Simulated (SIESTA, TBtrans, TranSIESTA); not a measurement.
# Transport through 4 layers of CaO(001) between Nb(100) leads (relaxed at zero bias, lead layers held)

A study of how the conductance of 4 layers of CaO(001) between Nb(100) leads (relaxed at zero bias, lead layers held) changes with the level of theory. The current runs along the third cell vector; the first and last atoms are layers of the leads.

Main program and level: SIESTA 5.4.2, TranSIESTA 5.4.2 and TBtrans 5.4.2; PBE, numerical atomic orbitals (DZP), PseudoDojo norm-conserving files converted to PSML; other levels are named step by step, in the first sound run; inputs show where later runs differ.

## 1. The starting structure

The cell holds 20 atoms: 12 Nb, 4 O and 4 Ca. Its edges and angles: a = 3.320 Å, b = 3.320 Å, c = 29.980 Å, α = 90.0°, β = 90.0°, γ = 90.0°. Regions: left electrode layer, 4 atoms (4 Nb); scattering region, 12 atoms (4 Nb, 4 O and 4 Ca); right electrode layer, 4 atoms (4 Nb). The structure's axis is c.

## 2. Relaxation with the leads held

The cell was put together by a script, and a conductance hangs on how the channel binds, so the channel relaxes first, in a cell of fixed length. The input lists the atoms that are held; the electrode layers are among them, since they must match the electrode run.

RELAX.fdf

```
SystemLabel RELAX
NumberOfAtoms 20
NumberOfSpecies 3
%block ChemicalSpeciesLabel
  1 41 Nb
  2 8 O
  3 20 Ca
%endblock ChemicalSpeciesLabel
LatticeConstant 1.0 Ang
%block LatticeVectors
  3.320000 0.000000 0.000000
  0.000000 3.320000 0.000000
  0.000000 0.000000 29.980000
%endblock LatticeVectors
AtomicCoordinatesFormat Ang
%block AtomicCoordinatesAndAtomicSpecies
  0.000000 0.000000 0.830000 1
  1.660000 1.660000 2.490000 1
  0.000000 0.000000 4.150000 1
  1.660000 1.660000 5.810000 1
  0.000000 0.000000 7.470000 1
  1.660000 1.660000 9.130000 1
  1.660000 1.660000 11.330000 2
  0.000000 0.000000 11.330000 3
  0.000000 0.000000 13.770000 2
  1.660000 1.660000 13.770000 3
  1.660000 1.660000 16.210000 2
  0.000000 0.000000 16.210000 3
  0.000000 0.000000 18.650000 2
  1.660000 1.660000 18.650000 3
  0.000000 0.000000 20.850000 1
  1.660000 1.660000 22.510000 1
  0.000000 0.000000 24.170000 1
  1.660000 1.660000 25.830000 1
  0.000000 0.000000 27.490000 1
  1.660000 1.660000 29.150000 1
%endblock AtomicCoordinatesAndAtomicSpecies
XC.Functional GGA
XC.Authors PBE
PAO.BasisSize DZP
PAO.EnergyShift 0.01 Ry
PAO.SplitNorm 0.15
Mesh.Cutoff 250 Ry
ElectronicTemperature 800 K
Spin non-polarized
MaxSCFIterations 70
SCF.MustConverge true
SCF.DM.Tolerance 0.001
SCF.H.Tolerance 0.01 eV
SCF.Mixer.Method Pulay
SCF.Mixer.Weight 0.05
SCF.Mixer.History 10
WriteMullikenPop 1
%block kgrid.MonkhorstPack
  6 0 0 0.0
  0 6 0 0.0
  0 0 2 0.0
%endblock kgrid.MonkhorstPack
Diag.ParallelOverK true
MD.TypeOfRun Broyden
MD.Steps 16
MD.MaxForceTol 0.08 eV/Ang
MD.MaxDispl 0.15 Ang
Geometry.Must.Converge false
WriteForces true
WriteMDXmol true
%block Geometry.Constraints
  atom [1 -- 4]
  atom [17 -- 20]
%endblock Geometry.Constraints
```

Started as:

```console
$ OMP_NUM_THREADS=1 mpirun -n 4 siesta RELAX.fdf > relax.out
```

Output:

```text
[set-up: chosen lines alone; mixer, timer, moment and ruler lines and repeats of a warning are left out throughout]
                           *  WELCOME TO SIESTA  *
reinit: Reading from file RELAX.fdf
reinit: System Label: RELAX
Semicore shell(s) with  8 electrons included in the valence for Nb
Semicore shell(s) with  8 electrons included in the valence for Ca
%block PAO.Basis                 # Define Basis set
# WARNING: This information might be incomplete!
Nb                    5                    # Species label, number of l-shells
 n=4   0   1                         # n, l, Nzeta
   3.051
   1.000
 n=5   0   2                         # n, l, Nzeta
   7.969      5.996
   1.000      1.000
 n=4   1   1                         # n, l, Nzeta
   3.497
   1.000
 n=5   1   1                         # n, l, Nzeta
   7.969
   1.000
 n=4   2   2                         # n, l, Nzeta
   6.142      4.248
   1.000      1.000
O                     2                    # Species label, number of l-shells
 n=2   0   2                         # n, l, Nzeta
   3.532      2.299
   1.000      1.000
 n=2   1   2 P   1                   # n, l, Nzeta, Polarization, NzetaPol
   4.300      2.782
   1.000      1.000
Ca                    4                    # Species label, number of l-shells
 n=3   0   1                         # n, l, Nzeta
   3.189
   1.000
 n=4   0   2                         # n, l, Nzeta
   8.412      6.393
   1.000      1.000
 n=3   1   1                         # n, l, Nzeta
   3.626
   1.000
 n=4   1   1                         # n, l, Nzeta
   8.412
   1.000
%endblock PAO.Basis
siesta: System type = bulk
initatomlists: Number of atoms, orbitals, and projectors:     20   316   340
redata: Spin configuration                          = none
redata: Mesh Cutoff                                 =   250.0000 Ry
redata: Max. number of SCF Iter                     =       70
Total number of electrons:   220.000000
siesta: k-grid: Number of k-points = 46
  [ 1 -- 4 ]
  [ 17 -- 20 ]
                        Begin Broyden opt. move =      0
Attempting to read DM from file... Failed...
InitMesh: MESH = 32 x 32 x 288 = 294912
InitMesh: Mesh cutoff (required, used) =   250.000   255.049 Ry
[...]
iscf     Eharris(eV)        E_KS(eV)     FreeEng(eV)     dDmax    Ef(eV) dHmax(eV)
   scf:    1   -26146.210719   -26301.426495   -26301.628948  1.503776 -3.041000 28.141718
   scf:    2   -23502.051357   -25458.023968   -25458.261512  1.558608 -2.832979228.367619
   scf:    3   -26515.481132   -26310.641458   -26310.969364  1.209513 -3.125113 36.303072
   scf:    4   -26313.502711   -26313.504924   -26313.854246  0.112808 -3.411374 36.984070
   scf:    5   -26335.566855   -26325.486173   -26325.817900  0.096785 -3.472542 27.947942
   scf:    6   -26324.697773   -26338.514207   -26338.774006  0.288131 -3.761533 12.715680
   scf:    7   -26345.736207   -26343.568096   -26343.862501  0.090011 -3.904103  5.313514
   scf:    8   -26268.678709   -26318.169739   -26318.404618  0.247105 -3.716053 33.000469
   scf:    9   -26341.279786   -26330.745168   -26330.996279  0.055219 -3.751326 24.355843
   scf:   10   -26340.483606   -26335.923903   -26336.185448  0.033308 -3.768576 19.249072
   scf:   11   -26347.582428   -26343.379524   -26343.663707  0.078353 -3.779618  6.893407
   scf:   12   -26343.947024   -26344.724770   -26345.026426  0.066704 -3.858565  2.475674
[... 147 or more further cycles, with the geometry moves between them ...]
   scf:    5   -26341.654444   -26344.143500   -26344.429316  0.043293 -4.190987  8.254629
   scf:    6   -26344.436325   -26344.308298   -26344.593445  0.005005 -4.190426  7.629553
   scf:    7   -26345.722850   -26345.268720   -26345.546873  0.022532 -4.193526  2.342507
   scf:    8   -26344.472591   -26344.937994   -26345.220361  0.017729 -4.172203  4.904665
   scf:    9   -26345.323127   -26345.146861   -26345.427282  0.006655 -4.173294  3.583004
   scf:   10   -26345.452569   -26345.335665   -26345.613267  0.009718 -4.174877  1.626846
   scf:   11   -26345.013321   -26345.305404   -26345.578225  0.014211 -4.158099  2.127650
   scf:   12   -26345.354050   -26345.331638   -26345.605158  0.004450 -4.146114  1.863019
   scf:   13   -26345.407369   -26345.393985   -26345.669671  0.008256 -4.140711  0.252423
   scf:   14   -26345.394400   -26345.394802   -26345.670832  0.001322 -4.139926  0.009697
   scf:   15   -26345.394837   -26345.394823   -26345.670832  0.000106 -4.139877  0.012283
   scf:   16   -26345.394792   -26345.394809   -26345.670835  0.000071 -4.139814  0.002288
SCF Convergence by DM+H criterion
max |DM_out - DM_in|         :     0.0000711498
max |H_out - H_in|      (eV) :     0.0022883917
SCF cycle converged after 16 iterations
[...]
siesta: E_KS(eV) =           -26345.3948
[...]
Max    0.028812    constrained
[...]
outcoor: Relaxed atomic coordinates (Ang):
[...]
siesta: Final energy (eV):
siesta:  Band Struct. =   -5710.604673
siesta:       Kinetic =    8573.364284
siesta:       Hartree =    5827.771159
siesta:         Edftu =       0.000000
siesta:       Eso     =       0.000000
siesta:    Ext. field =       0.000000
siesta:         Exch. =   -5142.608838
siesta:         Corr. =    -380.724875
siesta:     Bulk bias =       0.000000
siesta:   Exch.-corr. =   -5523.333712
siesta:  Ion-electron =  -21441.741863
siesta:       Ion-ion =  -13781.454677
siesta:       Ekinion =       0.000000
siesta: D3 dispersion =       0.000000
siesta:         Total =  -26345.394809
siesta:         Fermi =      -4.139814
siesta: Atomic forces (eV/Ang):
siesta:      1    0.000000    0.000000   -0.060632
siesta:      2   -0.000000    0.000000    0.192883
siesta:      3    0.000000   -0.000000   -0.410342
siesta:      4    0.000000    0.000000   -0.190695
siesta:      5   -0.000000   -0.000000    0.028765
siesta:      6   -0.000000    0.000000   -0.025799
siesta:      7   -0.000000   -0.000000    0.001661
siesta:      8   -0.000000    0.000000   -0.007061
siesta:      9   -0.000000    0.000000   -0.009816
siesta:     10    0.000000   -0.000000   -0.009863
siesta:     11    0.000000    0.000000    0.009679
siesta:     12    0.000000   -0.000000    0.010248
siesta:     13   -0.000000   -0.000000   -0.002279
siesta:     14    0.000000    0.000000    0.007234
siesta:     15    0.000000   -0.000000    0.025578
siesta:     16    0.000000   -0.000000   -0.028812
siesta:     17   -0.000000    0.000000    0.190837
siesta:     18    0.000000   -0.000000    0.410385
siesta:     19    0.000000   -0.000000   -0.192860
siesta:     20   -0.000000    0.000000    0.060641
siesta: ----------------------------------------
siesta:    Tot   -0.000000   -0.000000   -0.000246
[...]
WARNING: BASIS_ENTHALPY and BASIS_HARRIS_ENTHALPY files are deprecated. They will be removed in future releases.
[...]
Mulliken Atomic Populations:
Atom #   charge [q] valence [e]  Species
     1     0.001569   12.998431  Nb
     2     0.001909   12.998091  Nb
     3    -0.008422   13.008422  Nb
     4     0.002922   12.997078  Nb
     5    -0.029383   13.029383  Nb
     6    -0.134485   13.134485  Nb
     7    -0.917482    6.917482  O
     8     1.037752    8.962248  Ca
     9    -1.026041    7.026041  O
    10     1.071641    8.928359  Ca
    11    -1.026036    7.026036  O
    12     1.071639    8.928361  Ca
    13    -0.917466    6.917466  O
    14     1.037745    8.962255  Ca
    15    -0.134459   13.134459  Nb
    16    -0.029384   13.029384  Nb
    17     0.002922   12.997078  Nb
    18    -0.008421   13.008421  Nb
    19     0.001909   12.998091  Nb
    20     0.001569   12.998431  Nb
--------------------
 Total    -0.000000
[...]
Job completed
Job completed
```

Elapsed: 6.9 min, on 4 MPI ranks of Arm Neoverse V2, shared host; peak memory 1.1 GiB.

Step by step:

```csv
step,energy less that of the first step (eV)
1,0.0000
2,-0.2613
3,-0.4574
4,-0.4963
5,-0.5068
6,-0.5472
7,-0.4949
8,-0.5356
9,-0.5557
```

The atoms that moved most (Å):

```csv
atom,dx,dy,dz,length
Nb15,0.000,0.000,0.220,0.220
Nb6,0.000,0.000,-0.220,0.220
Ca8,0.000,0.000,-0.115,0.115
Ca14,0.000,0.000,0.115,0.115
O13,0.000,0.000,0.064,0.064
O7,0.000,0.000,-0.064,0.064
O11,0.000,0.000,0.029,0.029
O9,0.000,0.000,-0.029,0.029
```

Final coordinates:

```cif
data_structure
_symmetry_space_group_name_H-M 'P 1'
_symmetry_Int_Tables_number 1
_cell_length_a 3.3200
_cell_length_b 3.3200
_cell_length_c 29.9800
_cell_angle_alpha 90.000
_cell_angle_beta 90.000
_cell_angle_gamma 90.000
_cell_volume 330.45
loop_
_atom_site_label
_atom_site_type_symbol
_atom_site_fract_x
_atom_site_fract_y
_atom_site_fract_z
_atom_site_occupancy
Nb1 Nb 0.00000 0.00000 0.02769 1
Nb2 Nb 0.50000 0.50000 0.08306 1
Nb3 Nb 0.00000 0.00000 0.13843 1
Nb4 Nb 0.50000 0.50000 0.19380 1
Nb5 Nb 0.00000 0.00000 0.24902 1
Nb6 Nb 0.50000 0.50000 0.29720 1
O7 O 0.50000 0.50000 0.37578 1
Ca8 Ca 0.00000 0.00000 0.37409 1
O9 O 0.00000 0.00000 0.45834 1
Ca10 Ca 0.50000 0.50000 0.45846 1
O11 O 0.50000 0.50000 0.54166 1
Ca12 Ca 0.00000 0.00000 0.54154 1
O13 O 0.00000 0.00000 0.62423 1
Ca14 Ca 0.50000 0.50000 0.62591 1
Nb15 Nb 0.00000 0.00000 0.70280 1
Nb16 Nb 0.50000 0.50000 0.75098 1
Nb17 Nb 0.00000 0.00000 0.80620 1
Nb18 Nb 0.50000 0.50000 0.86157 1
Nb19 Nb 0.00000 0.00000 0.91694 1
Nb20 Nb 0.50000 0.50000 0.97231 1
```

Numbers from this step:

```
free energy                            : -26345.6708 eV
Fermi energy                           : -4.140 eV
orbitals                               : 316
largest force component on a free atom : 0.02881 eV/Å
geometry steps                         : 10
```

The path lists 9 of the run's 10 geometries; the energy of the last one is missing from the table. From the first geometry to the last the energy changes by -0.562 eV.

## 3. Bulk run of the lead

This step: PBE, numerical atomic orbitals (DZP), PseudoDojo norm-conserving files converted to PSML; periodic bulk run (SIESTA 5.4.2).

System of this step: principal layer of the lead. The structure is cubic, space group Im-3m (No. 229). The conventional cell has a = 3.320 Å, b = 3.320 Å, c = 3.320 Å, α = 90.00°, β = 90.00°, γ = 90.00°. Nearest to Nb lie 8 Nb at 2.88 Å.

First the electrode alone: a periodic run of one principal layer, saved for the self-energies. Its Fermi level is the reference for all that follows.

ELEC.fdf

```
SystemLabel ELEC
NumberOfAtoms 4
NumberOfSpecies 3
%block ChemicalSpeciesLabel
  1 41 Nb
  2 8 O
  3 20 Ca
%endblock ChemicalSpeciesLabel
LatticeConstant 1.0 Ang
%block LatticeVectors
  3.320000 0.000000 0.000000
  0.000000 3.320000 0.000000
  0.000000 0.000000 6.640000
%endblock LatticeVectors
AtomicCoordinatesFormat Ang
%block AtomicCoordinatesAndAtomicSpecies
  0.000000 0.000000 0.830000 1
  1.660000 1.660000 2.490000 1
  0.000000 0.000000 4.150000 1
  1.660000 1.660000 5.810000 1
%endblock AtomicCoordinatesAndAtomicSpecies
XC.Functional GGA
XC.Authors PBE
PAO.BasisSize DZP
PAO.EnergyShift 0.01 Ry
PAO.SplitNorm 0.15
Mesh.Cutoff 300 Ry
ElectronicTemperature 300 K
Spin non-polarized
MaxSCFIterations 200
SCF.MustConverge true
SCF.DM.Tolerance 0.0001
SCF.H.Tolerance 0.001 eV
SCF.Mixer.Method Pulay
SCF.Mixer.Weight 0.05
SCF.Mixer.History 10
WriteMullikenPop 1
%block kgrid.MonkhorstPack
  8 0 0 0.0
  0 8 0 0.0
  0 0 14 0.0
%endblock kgrid.MonkhorstPack
Diag.ParallelOverK true
TS.HS.Save true
TS.DE.Save true
```

Started as:

```console
$ OMP_NUM_THREADS=1 mpirun -n 4 siesta ELEC.fdf > dzp.lead.out
```

Output:

```text
[set-up: chosen lines alone; mixer, timer, moment and ruler lines and repeats of a warning are left out throughout]
                           *  WELCOME TO SIESTA  *
reinit: Reading from file ELEC.fdf
reinit: System Label: ELEC
Semicore shell(s) with  8 electrons included in the valence for Nb
Semicore shell(s) with  8 electrons included in the valence for Ca
%block PAO.Basis                 # Define Basis set
# WARNING: This information might be incomplete!
Nb                    5                    # Species label, number of l-shells
 n=4   0   1                         # n, l, Nzeta
   3.051
   1.000
 n=5   0   2                         # n, l, Nzeta
   7.969      5.996
   1.000      1.000
 n=4   1   1                         # n, l, Nzeta
   3.497
   1.000
 n=5   1   1                         # n, l, Nzeta
   7.969
   1.000
 n=4   2   2                         # n, l, Nzeta
   6.142      4.248
   1.000      1.000
O                     2                    # Species label, number of l-shells
 n=2   0   2                         # n, l, Nzeta
   3.532      2.299
   1.000      1.000
 n=2   1   2 P   1                   # n, l, Nzeta, Polarization, NzetaPol
   4.300      2.782
   1.000      1.000
Ca                    4                    # Species label, number of l-shells
 n=3   0   1                         # n, l, Nzeta
   3.189
   1.000
 n=4   0   2                         # n, l, Nzeta
   8.412      6.393
   1.000      1.000
 n=3   1   1                         # n, l, Nzeta
   3.626
   1.000
 n=4   1   1                         # n, l, Nzeta
   8.412
   1.000
%endblock PAO.Basis
siesta: System type = bulk
initatomlists: Number of atoms, orbitals, and projectors:      4    76    72
redata: Spin configuration                          = none
redata: Mesh Cutoff                                 =   300.0000 Ry
redata: Max. number of SCF Iter                     =      200
Total number of electrons:    52.000000
siesta: k-grid: Number of k-points = 488
Attempting to read DM from file... Failed...
InitMesh: MESH = 36 x 36 x 72 = 93312
InitMesh: Mesh cutoff (required, used) =   300.000   324.961 Ry
[...]
iscf     Eharris(eV)        E_KS(eV)     FreeEng(eV)     dDmax    Ef(eV) dHmax(eV)
   scf:    1    -6754.070639    -6773.081475    -6773.093481  0.526254 -3.114716  5.686285
   scf:    2    -6774.182425    -6773.636657    -6773.648415  0.037986 -3.201738  5.223705
   scf:    3    -6778.350774    -6776.643032    -6776.654713  0.345090 -4.168446  0.108841
   scf:    4    -6776.640636    -6776.643887    -6776.656097  0.016405 -4.121318  0.179171
   scf:    5    -6776.647323    -6776.646011    -6776.658096  0.006923 -4.192911  0.007949
   scf:    6    -6776.646003    -6776.646008    -6776.658097  0.000390 -4.187787  0.004258
   scf:    7    -6776.646025    -6776.646017    -6776.658099  0.000296 -4.189107  0.000331
mix: Pulay -- inversion failed, > SVD [rank/size] 3 / 6
   scf:    8    -6776.646017    -6776.646017    -6776.658099  0.000004 -4.189087  0.000284
SCF Convergence by DM+H criterion
max |DM_out - DM_in|         :     0.0000039908
max |H_out - H_in|      (eV) :     0.0002842321
SCF cycle converged after 8 iterations
[...]
siesta: E_KS(eV) =            -6776.6460
[...]
Max    0.000000    constrained
[...]
siesta: Final energy (eV):
siesta:  Band Struct. =   -1416.635031
siesta:       Kinetic =    1967.028169
siesta:       Hartree =     814.526539
siesta:         Edftu =       0.000000
siesta:       Eso     =       0.000000
siesta:    Ext. field =       0.000000
siesta:         Exch. =   -1319.480680
siesta:         Corr. =     -99.450600
siesta:     Bulk bias =       0.000000
siesta:   Exch.-corr. =   -1418.931280
siesta:  Ion-electron =   -3940.577686
siesta:       Ion-ion =   -4198.691760
siesta:       Ekinion =       0.000000
siesta: D3 dispersion =       0.000000
siesta:         Total =   -6776.646017
siesta:         Fermi =      -4.189087
[...]
WARNING: BASIS_ENTHALPY and BASIS_HARRIS_ENTHALPY files are deprecated. They will be removed in future releases.
[...]
Mulliken Atomic Populations:
Atom #   charge [q] valence [e]  Species
     1     0.000000   13.000000  Nb
     2    -0.000000   13.000000  Nb
     3     0.000000   13.000000  Nb
     4    -0.000000   13.000000  Nb
--------------------
 Total     0.000000
[...]
Job completed
Job completed
```

Wall time 11 s (4 MPI ranks); peak memory 0.77 GiB.

This step gave:

```
free energy                                    : -6776.6581 eV
Fermi energy                                   : -4.189 eV
orbitals                                       : 76
largest coupling past the next principal layer : 0 eV
```

SIESTA lists orbital radii in bohr. The longest on the lead's atoms, 7.97 bohr, is 4.22 Å, so two such orbitals overlap up to 8.43 Å; the nearest atoms of layers two apart are 8.63 Å apart. The projectors of the pseudopotentials let the Hamiltonian reach a little farther than the overlap.

The open system couples each principal layer to its neighbours alone. The stored Hamiltonian has no element past the next layer.

(Part 1 of 4 ends here.)

[Logs are printed without paths, hosts, clocks, repeated set-up lines and the standing remarks that a program may print on its own settings, such as how far it seeks lower states.]

[Hosts, paths, dates, database ids (printed as entryN), source tags and the programs' standing remarks are cut or masked in the printed files.]

[The hand estimate by Mott's formula is printed only where it lies within 25 % of the full integral.]
